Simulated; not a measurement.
# Band gap of SiSO (1T monolayer (Janus)) from density functionals to GW, part 2 of 2

Wanted: a ladder of band gaps for SiSO (1T monolayer (Janus)), from density functionals to G0W0.

Density functionals, hybrids and G0W0, plane waves, PAW. Known limits of the many-body steps: finite bands, screening cutoff and k mesh; no spin-orbit coupling in G0W0; screening cutoff under 40 eV in some runs; crude mesh.

So far. Step 5 (HSE06 on the 6×6×1 mesh): Over mesh and listed points the gap is 2.298 eV, direct, at k = Γ. HSE06 against PBEsol: 2.298 − 1.186 = +1.112 eV. The runs also differ in mesh (9×9×1 and 6×6×1), so how much of this comes from the functional alone is not known. Step 6 (PBE0 on the 6×6×1 mesh): Over mesh and listed points the gap is 3.031 eV, direct, at k = Γ. PBE0 against HSE06: 3.031 − 2.298 = +0.733 eV, with the same mesh, files and cutoff, and both edges at the same k points.

In doubt: masses and optical values from hybrid runs of this build are listed as unsure, which bears on the screening that GW takes from such a start.

## Step 7: G0W0@PBEsol, 6×6×1 mesh, 413 empty bands, screening to 90 eV, PAW set soft_1 files

G0W0 replaces the xc potential by a self-energy built once from the orbitals of the start. Levels are corrected in the window of bands that the input names, at points of the mesh.

This step: G0W0 on PBEsol, plane waves, PAW; PAW set soft_1.

input.yaml

```yaml
crystal:
  lattice:
    - [2.9816107688, 0.0, 0.0]
    - [-1.4908053844, 2.58215067, 0.0]
    - [0.0, 0.0, 27.7]
  atoms:
    - { symbol: Si, position: [0.0, 0.0, 0.509127614] }
    - { symbol: O, position: [0.3333333333, 0.6666666667, 0.540403649] }
    - { symbol: S, position: [0.6666666667, 0.3333333333, 0.459596351] }
  periodic: [true, true, false]
kpoints:
  mp_grid: { grid: [6, 6, 1] }
hamiltonian:
  xc: pbesol
  pseudopotentials: { kind: paw, paw: { folder: soft_1 }, xc_functional: pbe }
scf:
  occupations: { method: fixed }
  convergence: { dr2_threshold: 1.0e-10 }
gw:
  n_empty_bands: 413
  ecut_chi: 90.0
  qp_bands: [v2, c2]
  qp_kpoints: band_edges
  screening: { model: contour_deformation }
```

Run with:

```bash
$ dft run input.yaml --threads 4 --pin off --max-ram 17510MiB --backend cpu --events-out ev --progress --plain --runs-dir out
```

Numbers of over 12 decimals in the logs are rounded to 6 here.

Log:

```text
[...]
Crystal: 3 atoms, lattice volume = 213.261 Å³
Basis set: ecut = 420 eV, 4077 PW (Γ)
Bands: 12, of which v1, the nominal top of the filled ones, is band 8 counted from 1 (7 counted from 0)
Symmetry: 6 space group operations
[...]
k-points: 7 of 36 (time reversal used)
[...]
3    10     -0.3625    -8.4951    -4.0544   -13.7863  0.7919     0.8510     0.8743  root ?
     6     7     -8.4943   -23.2424     4.0880   -18.1862  0.7416    -9.4939    -9.4624  root
     6     8     -7.7042   -19.8732     2.4802   -16.4062  0.7596    -8.7201    -8.6910  root
     6     9     -1.9997   -10.5694    -3.9307   -15.8254  0.7740    -0.6621    -0.6744  root
     6    10      0.0908    -8.2280    -4.2164   -13.5716  0.7780     1.2903     1.2181  root
[key lines of the parts left out:]
SCF converged after 11 iterations
Free energy (F): -2068.401446 eV
Fermi energy:    -5.375425 eV
```

It took 2.1 min on 4 threads of Arm Neoverse V1, shared host; peak memory 3 GiB; 8.3 min of CPU time.

Numbers from this step:

```
bands summed                                    : 421
plane waves in the screening matrix             : 391
G0W0 gap over the corrected points              : 3.067 eV
k of the valence top                            : 0, 0, 0
k of the conduction bottom                      : 0, 0, 0
starting gap on the mesh                        : 1.179 eV
Z at the valence top                            : 0.7773
Z at the conduction bottom                      : 0.8011
least direct G0W0 gap over the corrected points : 3.067 eV
```

Over 5 of 7 irreducible mesh points the G0W0 gap is 3.067 eV, direct, at k = Γ. The PBEsol gap of this run on the mesh is 1.179 eV. The two states that bound the G0W0 gap lie that far apart at the start, so the correction of the gap is 3.067 − 1.179 = +1.888 eV. The program marks 2 of the 20 corrected levels as in doubt (Σc rises), neither edge state among them.

## Step 8: G0W0@HSE06, 6×6×1 mesh, 192 empty bands, screening to 54 eV, PAW set soft_1 files

This step: G0W0 on HSE06, plane waves, PAW; PAW set soft_1.

input.yaml, the sections that differ from step 7:

```yaml
hamiltonian:
  xc: hse06
  pseudopotentials: { kind: paw, paw: { folder: soft_1 } }
scf:
  occupations: { method: fixed }
gw:
  n_empty_bands: 192
  ecut_chi: 54.0
  qp_bands: [v2, c2]
  qp_kpoints: band_edges
  screening: { model: contour_deformation }
# crystal, kpoints: as in step 7
```

Log:

```text
[...]
Crystal: 3 atoms, lattice volume = 213.261 Å³
Basis set: ecut = 420 eV, 4077 PW (Γ)
Bands: 12, of which v1, the nominal top of the filled ones, is band 8 counted from 1 (7 counted from 0)
Symmetry: 6 space group operations
[...]
k-points: 7 of 36 (time reversal used)
[...]
1     9     -2.4313    -9.6802    -3.2907   -14.1047  0.8336    -1.2843    -1.2975  root
     1    10     -0.0988    -4.5032    -2.3604    -7.5485  0.8718     0.5901     0.5861  root
[...]
6     7     -9.5843   -23.0164     3.6414   -19.1935  0.7851    -9.7662    -9.7658  root
     6     8     -8.5071   -19.8856     2.3801   -17.1707  0.8044    -8.8430    -8.8419  root
     6     9     -1.3575   -10.0692    -3.3816   -14.7173  0.8186    -0.0715    -0.0909  root
     6    10      0.7545    -7.7844    -3.5736   -12.4401  0.8190     1.8502     1.8365  root
[key lines of the parts left out:]
Free energy (F): -2107.001688 eV
Fermi energy:    -5.966565 eV
```

Elapsed: 1.8 min, on 4 threads; peak memory 1.1 GiB.

Numbers from this step:

```
bands summed                                    : 200
plane waves in the screening matrix             : 183
G0W0 gap over the corrected points              : 3.516 eV
k of the valence top                            : 0, 0, 0
k of the conduction bottom                      : 0, 0, 0
starting gap on the mesh                        : 2.298 eV
Z at the valence top                            : 0.8191
Z at the conduction bottom                      : 0.8416
least direct G0W0 gap over the corrected points : 3.516 eV
```

Over 5 of 7 irreducible mesh points the G0W0 gap is 3.516 eV, direct, at k = Γ. The HSE06 gap of this run on the mesh is 2.298 eV. The two states that bound the G0W0 gap lie that far apart at the start, so the correction of the gap is 3.516 − 2.298 = +1.218 eV. G0W0@HSE06 against G0W0@PBEsol with 200 bands (a further run, in the table below): 3.516 − 2.828 = +0.688 eV, with the same mesh, files and cutoffs, and both edges at the same k points.

## Step 9: Gap and time by level

Each gap is the least one over the points named; times are wall times on shared hosts, not benchmarks. A G0W0 time includes the run's own self-consistent start. Runs with listed points see these and the mesh alone, so an edge that moves elsewhere is missed. Rows marked * are further runs, not shown as steps, whose inputs differ from the G0W0 step on the same start in the columns given; solver thresholds can differ too. Rows marked ? have an edge level that the program doubts.

| level | mesh | files, cutoff | bands summed, screening | points | gap (eV) | valence top | conduction bottom | least direct gap (eV) | time |
| --- | --- | --- | --- | --- | --- | --- | --- | --- | --- |
| PBEsol | 9×9×1 | soft_1 PAW, 420 eV | - | mesh and path | 1.186 | Γ | Γ | 1.186 | 3.8 s |
| PBEsol+SOC | 9×9×1 | soft_1 PAW, 420 eV | - | mesh and path | 1.152 | Γ | Γ | 1.152 | 15 s |
| r2SCAN | 9×9×1 | soft_1 PAW, 500 eV | - | mesh and listed points | 1.756 | Γ | Γ | 1.756 | 5.6 s |
| HSE06 | 6×6×1 | soft_1 PAW, 420 eV | - | mesh and listed points | 2.298 | Γ | Γ | 2.298 | 35 s |
| PBE0 | 6×6×1 | soft_1 PAW, 420 eV | - | mesh and listed points | 3.031 | Γ | Γ | 3.031 | 38 s |
| G0W0@PBEsol* | 6×6×1 | soft_1 PAW, 420 eV | 75, 27 eV | 5 of 7 irreducible mesh points | 2.708 | Γ | Γ | 2.708 | 8 s |
| G0W0@PBEsol* | 6×6×1 | soft_1 PAW, 420 eV | 200, 54 eV | 5 of 7 irreducible mesh points | 2.828 | Γ | Γ | 2.828 | 28 s |
| G0W0@PBEsol | 6×6×1 | soft_1 PAW, 420 eV | 421, 90 eV | 5 of 7 irreducible mesh points | 3.067 | Γ | Γ | 3.067 | 2.1 min |
| G0W0@PBEsol* | 6×6×1 | soft_1 PAW, 420 eV | 767, 135 eV | 5 of 7 irreducible mesh points | 3.227 | Γ | Γ | 3.227 | 8 min |
| G0W0@PBEsol*? | 9×9×1 | soft_1 PAW, 420 eV | 200, 54 eV | 7 of 12 irreducible mesh points | 2.910 | Γ | Γ | 2.910 | 77 s |
| G0W0@PBEsol* | 3×3×1 | soft_1 PAW, 420 eV | 200, 54 eV | 2 of 3 irreducible mesh points | 2.364 | Γ | Γ | 2.364 | 9.9 s |
| G0W0@HSE06 | 6×6×1 | soft_1 PAW, 420 eV | 200, 54 eV | 5 of 7 irreducible mesh points | 3.516 | Γ | Γ | 3.516 | 1.8 min |

## Step 10: Outcome

| Property | Result |
| --- | --- |
| PBEsol, over mesh and path | 1.186 eV |
| PBEsol+SOC, over mesh and path | 1.152 eV |
| r2SCAN, over mesh and listed points | 1.756 eV |
| HSE06, over mesh and listed points | 2.298 eV |
| PBE0, over mesh and listed points | 3.031 eV |
| G0W0@PBEsol (421 bands, 6×6×1), over 5 of 7 irreducible mesh points | 3.067 eV |
| G0W0@HSE06, over 5 of 7 irreducible mesh points | 3.516 eV |
| known limits | finite bands, screening cutoff and k mesh; no spin-orbit coupling in G0W0; screening cutoff under 40 eV in some runs; crude mesh |

The rows run from 1.152 eV (PBEsol+SOC) to 3.516 eV (G0W0@HSE06). They differ in mesh, plane-wave cutoff, bands and screening cutoff of G0W0 and the points over which the gap was sought as well as in level, so only pairs that share these are like for like. PBEsol+SOC against PBEsol: 1.152 − 1.186 = −0.034 eV, with the same mesh, set of files (read in its fully relativistic form for the spin-orbit run) and cutoff, and both edges at the same k points. PBE0 against HSE06: 3.031 − 2.298 = +0.733 eV, with the same mesh, files and cutoff, and both edges at the same k points. G0W0@HSE06 against G0W0@PBEsol with 200 bands: 3.516 − 2.828 = +0.688 eV, with the same mesh, files and cutoffs, and both edges at the same k points. G0W0@PBEsol (421 bands, 6×6×1) moves the gap of its own start on the mesh by 3.067 − 1.179 = +1.888 eV, between the same two levels. Both edges that PBEsol shows over mesh and path lie at k points where levels were corrected. Levels at other points were not corrected, so a lower G0W0 gap elsewhere in the zone is not ruled out. G0W0@HSE06 moves the gap of its own start on the mesh by 3.516 − 2.298 = +1.218 eV, between the same two levels. Both edges that HSE06 shows over mesh and listed points lie at k points where levels were corrected. Levels at other points were not corrected, so a lower G0W0 gap elsewhere in the zone is not ruled out. What spin-orbit coupling does to the G0W0 levels was not computed, so no sum with the G0W0 gap is formed. For G0W0@PBEsol: from 75 bands and 27 eV to 767 bands and 135 eV the gap moves by 3.227 − 2.708 = +0.519 eV (rung by rung 2.708, 2.828, 3.067, 3.227 eV); bands and screening cutoff rise together, so their parts are not told apart. A line in one over the bands through the two highest rungs gives 3.227 + (3.227 − 3.067) × 421 / (767 − 421) = 3.422 eV, and through the pair below 3.067 + (3.067 − 2.828) × 200 / (421 − 200) = 3.283 eV. The two differ by 0.139 eV, not under the 0.030 eV asked, so the law does not hold well over these rungs and the limit is not known. The other G0W0 rows are shown at one basis each (200 bands), so their distance from the limit is not known here. With the 9×9×1 mesh in place of the 6×6×1 mesh and all else as in the G0W0@PBEsol row with 200 bands, the gap differs by 2.910 − 2.828 = +0.082 eV, and that of the start by 1.186 − 1.179 = +0.007 eV. The program doubts an edge level of G0W0@PBEsol with 200 bands (9×9×1, soft_1 PAW). With the 3×3×1 mesh in place of the 6×6×1 mesh and all else as in the G0W0@PBEsol row with 200 bands, the gap differs by 2.364 − 2.828 = −0.464 eV, and that of the start by 1.148 − 1.179 = −0.031 eV. For G0W0@PBEsol (421 bands, 6×6×1): the program marks 2 of the 20 corrected levels as in doubt (Σc rises), neither edge state among them. The G0W0 runs are scalar-relativistic. G0W0 is shown with one set of atomic data (soft_1 PAW), so the error from the files is not known here. A screening cutoff under 40 eV is crude: G0W0@PBEsol with 75 bands at 27 eV. The 3×3×1 mesh is crude for this cell: the images of its supercell lie only 9 Å apart.

[Paths, hosts, dates, memory and timing lines, banners, echoed tables and standing remarks are left out of the program output.]

[Logs are printed without paths, hosts, clocks, repeated set-up lines and the standing remarks that a program may print on its own settings, such as how far it seeks lower states.]

[Runs of the session that timed out or met a known fault of the program may be left out.]

[Cells called generated may have been cut or substituted from an entry of the Crystallography Open Database or the Materials Project.]

[Hosts, paths, dates, database ids (printed as entryN), source tags and the programs' standing remarks are cut or masked in the printed files.]
